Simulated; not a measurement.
# λ, α²F and ρ(T) of YbAl3 (Pm-3m), part 2 of 3

Aim: how strongly do electrons couple to phonons in YbAl3 (Pm-3m), and what resistivity does that give?

DFT PBEsol, scalar-relativistic, plane waves, PAW.

So far. Step 2 (Relaxation): The largest force is now zero by symmetry and the largest stress component 0.037 GPa, small enough for phonons. The relaxed cell has a = 4.179 Å (conventional setting).

## (3) Lattice stability: q 2×2×2, k 4×4×4

Before any scattering is computed, the phonons show whether the structure is a minimum.

File input.yaml:

```yaml
crystal:
  lattice:
    - [4.1794522248, 0.0, 0.0]
    - [0.0, 4.1794522248, 0.0]
    - [0.0, 0.0, 4.1794522248]
  atoms:
    - { symbol: Yb, position: [0.0, 0.0, 0.0] }
    - { symbol: Al, position: [0.0, 0.5, 0.5] }
    - { symbol: Al, position: [0.5, 0.5, 0.0] }
    - { symbol: Al, position: [0.5, 0.0, 0.5] }
kpoints:
  mp_grid: { grid: [4, 4, 4] }
hamiltonian:
  xc: pbesol
scf:
  occupations: { method: methfessel_paxton, width: 0.2 }
output:
  eigenvalues: true
phonons:
  method: dfpt
  qmesh: [2, 2, 2]
  temperatures: { t_max: 1000, t_step: 50 }
  qpath:
    path:
      - [[0.0, 0.0, 0.0], [0.0, 0.5, 0.0], [0.5, 0.5, 0.0], [0.0, 0.0, 0.0], [0.5, 0.5, 0.5], [0.0, 0.5, 0.0]]
      - [[0.5, 0.5, 0.5], [0.5, 0.5, 0.0]]
    npoints: 10
```

Run with:

```console
dft run input.yaml --threads 8 --pin off --max-ram 16384MiB --backend cpu --events-out ev --progress --plain --runs-dir out
```

Numbers of over 12 decimals in the logs are rounded to 6 here.

Log:

```text
[...]
Crystal: 4 atoms, lattice volume = 73.006 Å³
Basis set: ecut = 420 eV, 1365 PW (Γ), exchange–correlation on 60×60×60 points (8 copies of the dense FFT grid, shifted against one another)
Bands: 21, of which v1, the nominal top of the filled ones, is band 17 counted from 1 (16 counted from 0)
Symmetry: 48 space group operations
k-points: 10 of 64
[...]
SCF iter   1: F=—  HF=-15252.630528 eV  |F-HF|=—  |Δ(HF+E_count)|=         —  Δρ=1.72e-1  dr2=1.87e1  ethr=3.10e-3  ⟨swp⟩=5.6  Hψ=1008  notcnv=0
[...]
SCF iter  14: F=-15251.638454 eV  HF=-15251.638454 eV  |F-HF|=3.64e-12  |Δ(HF+E_count)|=  1.09e-11  S|Δr|=    0.00e0  Δρ=1.48e-8  dr2=2.05e-13  ethr=1.00e-12  ⟨swp⟩=5.9  Hψ=1001  notcnv=0
SCF 1 converged in 14 iterations: F = -15251.638454 eV  dr2 = 2.05e-13
[...]
phonons: the bands overlap, so this run is a metal and interpolates without the dipole-dipole term. If the crystal is really an insulator or semiconductor, its LO-TO splitting is missing
NSCF: frozen V_eff on 10 k-points
WARN: eigensolver did not converge in 2 slots of this pass, the one above among them; of largest residual over every band (k=3): 1 band(s) unlocked (lowest unlocked band 20, counted from 0; max residual 2.46e-4 eV among the unlocked bands, 2.46e-4 eV over every band); of lowest unlocked band (k=3): band 20
[...]
DFPT response loops at q = (0, 0, 0) (fractional): preconditioner auto → Kerker (q_TF=auto, 2.390 Å⁻¹) (partly filled bands, converged f_vac=0.000); β = 1.00, the filter's whole step (`scf.mixing.beta` (0.50) is not read by the response loops under this deck's `scf.mixing.preconditioner`; to damp them name `kerker` or `kerker_dos`, under which they read `scf.mixing.beta`, and type it under 1.00, their step now; both keys bind the ground state too); Broyden in place of MSR1
[...]
SCF converged after 14 iterations
Stability not checked: this state was not tested for a lower state beside it, because cold or Methfessel-Paxton smearing, or corrected tetrahedra, fill the levels in a way that the test cannot read (fill_not_monotonic; see scf.lower_state_search)
Free energy (F): -15251.638454 eV
[...]
Internal energy: -15251.734710 eV  (E = F + TS)
E sigma→0 (E₀):  -15251.662518 eV
Entropy (-TS):   0.096256 eV (24.064 meV/atom)
Fermi energy:    10.176995 eV
Step filling:    the computed levels leave a gap of 0.1249 eV = 0.6 smearing widths at the electron count; against every level under it full and every level over it empty, smearing changes F+E_penalty+E_count by +43.764 meV and its σ→0 estimate by +19.700 meV
[...]
--- Band table (eV; the first three rows and the last of 10) ---
  k-point 0: bands = [... 13 lower, 9.9749, 10.1802, 10.1802, 10.1802, 11.9062, 13.0317, 13.0317, 13.0317]
  k-point 1: bands = [... 13 lower, 9.9636, 10.0748, 10.0748, 10.6182, 12.3462, 12.3462, 12.9810, 13.3393]
  k-point 2: bands = [... 13 lower, 9.9530, 9.9772, 9.9772, 11.3987, 12.1058, 12.1058, 12.3350, 13.7396]
  k-point 9: bands = [... 13 lower, 9.9585, 9.9800, 9.9800, 9.9800, 10.0427, 11.5724, 15.6529, 15.6529]
--- Phonons (Γ-DFPT): 3 representative perturbations + reference (Σ response iterations 9) ---
  ASR residual: 1.847e-5 → 0.000e0 eV/Å²; symmetrization residual: 1.811e-6 eV/Å²
  ASR residual per site (eV/Å²): 3.29e-6 1.85e-5 1.85e-5 1.85e-5
  Γ frequencies (cm⁻¹): 0.00 0.00 0.00 182.61 182.61 182.61 240.51 240.51 240.51 269.81 269.81 269.81
--- Phonons (arbitrary-q DFPT): 4 irreducible q on the 2×2×2 mesh ---
  q = [0.0000, 0.0000, 0.0000] (star 1, of the zone-centre solve; hermiticity 3.72e-7, symmetrization 3.31e-12): -0.00 -0.00 0.00 182.61 182.61 182.61 240.51 240.51 240.51 269.81 269.81 269.81
  q = [0.0000, 0.0000, -0.5000] (star 3, 7 solved perturbations in 171 linear systems a pass and spin channel, the states on 27 of 64 k-point pairs; hermiticity 5.41e-7, symmetrization 1.46e-12): 106.48 106.48 127.22 170.87 170.87 202.76 239.84 253.06 253.06 260.44 260.44 264.80
[...]
sum rule: each row above includes the acoustic sum rule's correction from the zone centre's row sums; it moved no ω² by more than (0.43 cm⁻¹)²
  mesh force constants: q→R imaginary residual 1.13e-17; ASR residual 1.847e-5 → 0.000e0 eV/Å²; symmetrization residual 7.105e-15 eV/Å²
  interpolated dispersion: 62 rows × 12 modes
  density of states and harmonic sums: on the 16×16×16 q-mesh, interpolated from the force constants of a 2×2×2 supercell (no non-analytic term)
  largest difference from the sums on the solved wave vectors: F 8.31e-2 eV, S 1.15e-4 and C_V 3.23e-5 eV/K
  zero-point energy: 0.149060 eV/cell   skipped modes (ω ≤ 0): 3   left out of the sums: 6.10e-5 of the cell's modes: C_V's classical limit lies that fraction below 3 k_B per atom; for a crystal, a wire or a layer, F and S can be off by more, and a phonons.interpolated_qmesh denser along its periods is the remedy for the sampling
```

The job ended after 16 s (8 threads of Arm Neoverse V2, shared host; peak memory 0.54 GiB; 1.7 min of CPU time).

Numbers from this step:

| Item | Value |
| --- | --- |
| zero point energy | 0.1491 eV/cell |
| share of imaginary modes in the plain interpolation between solved wavevectors | 0 |
| highest frequency, solved or plainly interpolated | 291.3 cm⁻¹ |
| Debye temperature (second moment) | 393 K |

Solved on the 2×2×2 mesh alone; all other wavevectors are interpolated. Phonon branches along the path, in cm⁻¹:

```csv
point,branch 1,branch 2,branch 3,branch 4,branch 9,branch 10,branch 11,branch 12
Γ,0,0,0,183,240,270,270,270
halfway,70,70,91,180,253,259,267,267
X,106,106,127,171,253,260,260,265
halfway,108,116,118,159,255,257,260,283
M,109,109,131,147,248,266,266,291
halfway,80,94,115,168,256,262,263,273
Γ,0,0,0,183,240,270,270,270
halfway,90,90,127,163,243,270,275,275
R,88,88,88,129,278,288,288,288
halfway,101,107,117,153,244,272,273,286
X,106,106,127,171,253,260,260,265
jump to R,88,88,88,129,278,288,288,288
halfway,99,99,111,139,262,279,279,290
M,109,109,131,147,248,266,266,291
```

Lowest modes at the softest wavevector of the mesh. The modes at q = (0.500, 0.500, 0.500) (shares of kinetic energy by element, %):

```csv
mode,frequency (cm⁻¹),Yb %,Al %
1,88.0,91,9
2,88.0,91,9
3,88.0,91,9
4,129.2,0,100
5,129.2,0,100
6,234.6,0,100
```

Displacements in mode 3 (88.0 cm⁻¹), the largest set to 1, in the home cell:
```
Yb1 0.00 1.00 0.23
Al2 0.00 0.14 0.58
Al3 0.58 0.00 0.00
Al4 0.14 0.00 0.00
```

Displacements in mode 6 (234.6 cm⁻¹), the largest set to 1, in the home cell:
```
Yb1  0.00  0.00  0.00
Al2  0.00  0.66 -0.32
Al3  0.32 -1.00  0.00
Al4 -0.66  0.00  1.00
```

Among the solved wavevectors the lowest mode, translations apart, is 88 cm⁻¹, so these are real on this k mesh.

## (4) Electron–phonon run: q 2×2×2, k 4×4×4, scattering 8×8×8

The cheapest meshes give a first estimate and the cost of a run.

input.yaml: that of step 3 with these lines changed.

```diff
@@ -27 +27,6 @@
     npoints: 10
+  electrical_resistivity:
+    mesh: [8, 8, 8]
+    temperatures: [20.0, 50.0, 80.0, 100.0, 150.0, 200.0, 273.0, 300.0, 400.0, 500.0, 600.0, 800.0]
+  superconductivity: { mesh: [8, 8, 8], eliashberg_equations: false }
+  electron_occupations: "off"
```

Log:

```text
[...]
Crystal: 4 atoms, lattice volume = 73.006 Å³
Basis set: ecut = 420 eV, 1365 PW (Γ), exchange–correlation on 60×60×60 points (8 copies of the dense FFT grid, shifted against one another)
Bands: 21, of which v1, the nominal top of the filled ones, is band 17 counted from 1 (16 counted from 0)
Symmetry: 48 space group operations
k-points: 10 of 64
[...]
SCF iter   1: F=—  HF=-15252.630528 eV  |F-HF|=—  |Δ(HF+E_count)|=         —  Δρ=1.72e-1  dr2=1.87e1  ethr=3.10e-3  ⟨swp⟩=5.6  Hψ=1008  notcnv=0
[...]
SCF iter  14: F=-15251.638454 eV  HF=-15251.638454 eV  |F-HF|=3.64e-12  |Δ(HF+E_count)|=  1.09e-11  S|Δr|=    0.00e0  Δρ=1.48e-8  dr2=2.05e-13  ethr=1.00e-12  ⟨swp⟩=5.9  Hψ=1001  notcnv=0
SCF 1 converged in 14 iterations: F = -15251.638454 eV  dr2 = 2.05e-13
[...]
SCF iter   1: F=—  HF=-15252.630528 eV  |F-HF|=—  |Δ(HF+E_count)|=         —  Δρ=1.72e-1  dr2=1.87e1  ethr=3.10e-3  ⟨swp⟩=5.6  Hψ=1008  notcnv=0
[...]
SCF iter  14: F=-15251.638454 eV  HF=-15251.638454 eV  |F-HF|=0.00e0  |Δ(HF+E_count)|=  1.09e-11  S|Δr|=    0.00e0  Δρ=1.48e-8  dr2=2.04e-13  ethr=1.00e-12  ⟨swp⟩=3.0  Hψ=542  notcnv=0
SCF 2 converged in 14 iterations: F = -15251.638454 eV  dr2 = 2.04e-13
[...]
SCF converged after 14 iterations
[...]
Free energy (F): -15251.638454 eV
[...]
Internal energy: -15251.734710 eV  (E = F + TS)
E sigma→0 (E₀):  -15251.662518 eV
Entropy (-TS):   0.096256 eV (24.064 meV/atom)
Fermi energy:    10.176995 eV
[...]
--- Band table (eV; the first three rows and the last of 10) ---
  k-point 0: bands = [... 13 lower, 9.9749, 10.1802, 10.1802, 10.1802, 11.9062, 13.0317, 13.0317, 13.0317]
  k-point 1: bands = [... 13 lower, 9.9636, 10.0748, 10.0748, 10.6182, 12.3462, 12.3462, 12.9810, 13.3393]
  k-point 2: bands = [... 13 lower, 9.9530, 9.9772, 9.9772, 11.3987, 12.1058, 12.1058, 12.3350, 13.7396]
  k-point 9: bands = [... 13 lower, 9.9585, 9.9800, 9.9800, 9.9800, 10.0427, 11.5724, 15.6529, 15.6529]
[...]
ASR residual: 1.674e-5 → 0.000e0 eV/Å²; symmetrization residual: 1.140e-7 eV/Å²
  ASR residual per site (eV/Å²): 6.79e-6 1.67e-5 1.67e-5 1.67e-5
[...]
--- Phonons (arbitrary-q DFPT): 4 irreducible q on the 2×2×2 mesh ---
[...]
interpolated dispersion: 62 rows × 12 modes
[...]
--- Electrical resistivity: potentials and phonons of a 2×2×2 supercell ---
  scattering by harmonic phonons alone, with no dipole-dipole term; scattering by other electrons, impurities, surfaces and spin disorder is left out, and so is spin–orbit coupling
  the resistivity is that of a variational response, whose dependence on the energy is improved iteratively
  at the Fermi level of each mesh (of a tensor a third of its trace):
           mesh   spin    states/(eV spin)  plasma energy (eV)         λ      λ_tr    ħω_log (meV)
          8×8×8                     4.4096              4.3860    0.8947    1.0537          24.883
          4×4×4                    28.3088              3.2594    5.5623    7.3628          29.383
  resistivity on the deck's mesh, µΩ·cm:
     T (K)       trace/3  mesh converged            xx            yy            zz    lowest order   relaxation time
     20.00     5.4912e-3              no     5.4912e-3     5.4912e-3     5.4912e-3       3.6659e-2         7.2607e-3
     50.00     2.8797e-1              no     2.8797e-1     2.8797e-1     2.8797e-1       6.1438e-1         2.8538e-1
     80.00      1.1265e0              no      1.1265e0      1.1265e0      1.1265e0        1.6616e0          1.0587e0
    100.00      1.8666e0              no      1.8666e0      1.8666e0      1.8666e0        2.4808e0          1.7533e0
    150.00      3.8802e0              no      3.8802e0      3.8802e0      3.8802e0        4.5873e0          3.6888e0
    200.00      5.7984e0              no      5.7984e0      5.7984e0      5.7984e0        6.6069e0          5.5506e0
    273.00      8.4575e0              no      8.4575e0      8.4575e0      8.4575e0        9.4071e0          8.1316e0
    300.00      9.3819e0              no      9.3819e0      9.3819e0      9.3819e0        1.0417e1          9.0266e0
    400.00      1.2781e1              no      1.2781e1      1.2781e1      1.2781e1        1.4115e1          1.2318e1
    500.00      1.6155e1              no      1.6155e1      1.6155e1      1.6155e1        1.7795e1          1.5593e1
    600.00      1.9478e1              no      1.9478e1      1.9478e1      1.9478e1        2.1440e1          1.8833e1
    800.00      2.5977e1              no      2.5977e1      2.5977e1      2.5977e1        2.8539e1          2.5211e1
  mean free path at 20 K (of a tensor a third of its trace): 33018 nm by what each carries, 27490 by the Fermi surface alone
  Hall coefficient in a weak field at 20 K (a third of the trace): -2.593e-10 m³/C (how far it moves between the two finest meshes is not known); by each state's relaxation time: -4.401e-11 m³/C; by a constant relaxation time: -2.093e-10 m³/C
[...]
the resistivity times a path that all electrons share, by the Fermi surface of the deck's mesh alone (a third of the trace): 1.510e-15 Ω·m²
  not converged in the mesh (λ; λ_tr; the resistivity at 20 K by 18.51 %; the resistivity at 50 K by 14.46 %; the resistivity at 80 K by 24.41 %; the resistivity at 100 K by 31.88 %; the resistivity at 150 K by 44.65 %; the resistivity at 200 K by 45.89 %; the resistivity at 273 K by 55.72 %; the resistivity at 300 K by 53.32 %; the resistivity at 400 K by 52.20 %; the resistivity at 500 K by 55.17 %; the resistivity [...]
  vibrations of 8 cells: unjudged by the run; compare a larger repeat
  the changes of the potential over all sites missed a rigid shift's by 0.00 % (the site terms' by 0.01 %)
  between the force constants' wavevectors the phonons are obtained by Fourier interpolation alone: phonons.electron_occupations is off
--- Superconductivity: potentials and phonons of a 2×2×2 supercell ---
  pairing by harmonic phonons, in the closed forms alone; spin fluctuations are left out, and so is spin–orbit coupling
           mesh         λ    ħω_log (meV)  μ* declared at (meV)
          8×8×8    0.8947          24.883               27.650
          4×4×4    5.5623          29.383               29.705
  λ by the species' shares of the modes' patterns: Yb 0.1198, Al 0.7748
  transition temperature on the deck's mesh (K), isotropic and anisotropic, restricted to the Fermi surface (FSR) and over the full bandwidth (FBW), and the last with the density of states resolved in a narrower window:
        μ*   McMillan   Allen–Dynes      iso. FSR      iso. FBW    aniso. FSR    aniso. FBW  narrow window
      0.08     18.638        19.685             -             -             -             -              -
      0.10     16.737        17.593             -             -             -             -              -
      0.12     14.888        15.586             -             -             -             -              -
      0.13     13.987        14.616             -             -             -             -              -
      0.14     13.102        13.668             -             -             -             -              -
      0.16     11.389        11.844             -             -             -             -              -
      0.20      8.229         8.514             -             -             -             -              -
  not judged without the Eliashberg equations: between neighbouring meshes, the two finest first, λ moves by 521.71 %
  vibrations of 8 cells: unjudged by the run; compare a larger repeat
[...]
```

Run time: 49 s. Hardware: 8 threads; peak memory 1.3 GiB; 5 min of CPU time.

This step gave:

```yaml
resistivity_at_300_k: 9.382 μΩ cm
coupling_constant_lambda: 0.8947
density_of_states_at_the_fermi_level: 4.41 states/eV a spin and cell
log_mean_phonon_energy_omega_log: 24.88 meV
transport_coupling_constant_lambda_tr: 1.054, 1.054, 1.054 (xx, yy, zz)
drude_plasma_energy: 4.386, 4.386, 4.386 eV (xx, yy, zz)
resistivity_times_mean_free_path: 15.1, 15.1, 15.1 × 10⁻¹⁶ Ω m² (xx, yy, zz)
second_moment_phonon_energy_omega: 27.65 meV
```

The Eliashberg function α²F has structure finer than the step of the table below, so its rows give means over 1 meV, whole bins alone (the curve runs from 0.141 to 36.0 meV). Peaks (meV: height): α²F 29.2: 10.5, 30.6: 2.29; α²F tr 12.3: 0.684, 15.1: 0.472, 21.6: 0.442, 29.8: 1.22, 33.1: 2.70.

Table of Eliashberg function α²F by phonon energy; means over each step:

```csv
phonon energy (meV),α²F,α²F tr
1,0,1.2e-5
2,1.1e-4,2.9e-4
3,5.4e-4,0.00137
4,0.00187,0.00455
5,0.00884,0.0185
6,0.0191,0.0336
7,0.0314,0.0521
8,0.0458,0.0825
9,0.0576,0.127
10,0.0680,0.185
11,0.0772,0.241
12,0.171,0.530
13,0.123,0.353
14,0.0401,0.143
15,0.0916,0.310
16,0.0104,0.0367
17,0.00909,0.0533
18,0.0279,0.113
19,0.0656,0.199
20,0.0791,0.219
21,0.100,0.293
22,0.110,0.342
23,0.0351,0.0937
24,0.0849,0.206
25,0.0880,0.332
26,0.0800,0.341
27,0.0862,0.319
28,0.0841,0.341
29,4.94,0.503
30,2.55,1.04
31,0.910,0.947
32,0.198,0.615
33,0.644,2.11
34,0.351,1.18
35,0.134,0.430
```

Some states were left unconverged by the eigensolver. By its own test the run is not converged in the mesh. λ = 0.895 and 9.38 μΩ cm at 300 K. The run's own test puts 53 % between its two finest meshes on the component of the resistivity at 300 K that moves most, so it is not converged. By the run's own test λ moves by 522 % between its two finest scattering meshes.

## (5) Electron–phonon run: q 2×2×2, k 6×6×6, scattering 8×8×8

The next rung changes the k mesh of the density and its response; the phonon self-energy between the q points, now taken in.

input.yaml: that of step 4 with these lines changed.

```diff
@@ -11,3 +11,3 @@
 kpoints:
-  mp_grid: { grid: [4, 4, 4] }
+  mp_grid: { grid: [6, 6, 6] }
 hamiltonian:
@@ -30,3 +30,2 @@
     temperatures: [20.0, 50.0, 80.0, 100.0, 150.0, 200.0, 273.0, 300.0, 400.0, 500.0, 600.0, 800.0]
-  superconductivity: { mesh: [8, 8, 8], eliashberg_equations: false }
-  electron_occupations: "off"
+  superconductivity: { mesh: [8, 8, 8] }
```

Log:

```text
[...]
Crystal: 4 atoms, lattice volume = 73.006 Å³
Basis set: ecut = 420 eV, 1365 PW (Γ), exchange–correlation on 60×60×60 points (8 copies of the dense FFT grid, shifted against one another)
Bands: 21, of which v1, the nominal top of the filled ones, is band 17 counted from 1 (16 counted from 0)
Symmetry: 48 space group operations
k-points: 20 of 216
[...]
not converged in the mesh (λ, the transition temperature): between neighbouring meshes, the two finest first, λ moves by 4500.22 % and the anisotropic transition temperature over the full bandwidth at μ* = 0.13 by (not known); converged means that the two finest part by at most 2.00 % and 5.00 %
  vibrations of 8 cells: unjudged by the run; compare a larger repeat
[...]
[key lines of the parts left out:]
SCF converged after 12 iterations
Free energy (F): -15251.635987 eV
Fermi energy:    10.184720 eV
```

Elapsed: 1.8 min, on 8 threads; peak memory 3.2 GiB.

This step gave:

```
zero point energy                                 : 0.1481 eV/cell
highest frequency, solved or plainly interpolated : 288.4 cm⁻¹
Debye temperature (second moment)                 : 390 K
resistivity at 300 K                              : 9.879 μΩ cm
coupling constant λ                               : 0.1292
density of states at the Fermi level              : 0.9243 states/eV a spin and cell
log mean phonon energy ħω_log                     : 20.36 meV
transport coupling constant λ_tr                  : 0.1636, 0.1636, 0.1636 (xx, yy, zz)
Drude plasma energy                               : 4.43, 4.43, 4.43 eV (xx, yy, zz)
second-moment phonon energy ħω₂                   : 24.16 meV
```

Resistivity, by row:

```csv
T (K),ρ_xx (μΩ cm),ρ_yy,ρ_zz,"ρ by Ziman's lowest order, mean","ρ by relaxation times, mean",within 2 % of the coarser mesh
20,0.009342,0.009342,0.009342,0.03063,0.01093,no
50,0.3858,0.3858,0.3858,0.6182,0.3656,no
80,1.283,1.283,1.283,1.723,1.193,no
100,2.045,2.045,2.045,2.589,1.914,no
150,4.129,4.129,4.129,4.804,3.924,no
200,6.124,6.124,6.124,6.919,5.862,no
273,8.909,8.909,8.909,9.846,8.565,no
300,9.879,9.879,9.879,10.9,9.504,no
400,13.45,13.45,13.45,14.76,12.96,no
500,16.98,16.98,16.98,18.6,16.39,no
600,20.49,20.49,20.49,22.41,19.81,no
800,27.33,27.33,27.33,29.84,26.52,no
```

Some states were left unconverged by the eigensolver. By its own test the run is not converged in the mesh. λ = 0.129 and 9.88 μΩ cm at 300 K, against 0.895 and 9.38 in the run with q 2×2×2, k 4×4×4, scattering 8×8×8 (-85.6 % and +5.3 %). The run's own test puts 55 % between its two finest meshes on the component of the resistivity at 300 K that moves most, more than that change; on the next coarser mesh the mean ρ changes by +6.5 % between the two runs, against +5.3 % on the finest. By the run's own test λ moves by 4500 % between its two finest scattering meshes.

(Part 2 of 3 ends here.)

[Logs are printed without paths, hosts, clocks, repeated set-up lines and the standing remarks that a program may print on its own settings, such as how far it seeks lower states.]

[Hosts, paths, dates, database ids (printed as entryN), source tags and the programs' standing remarks are cut or masked in the printed files.]
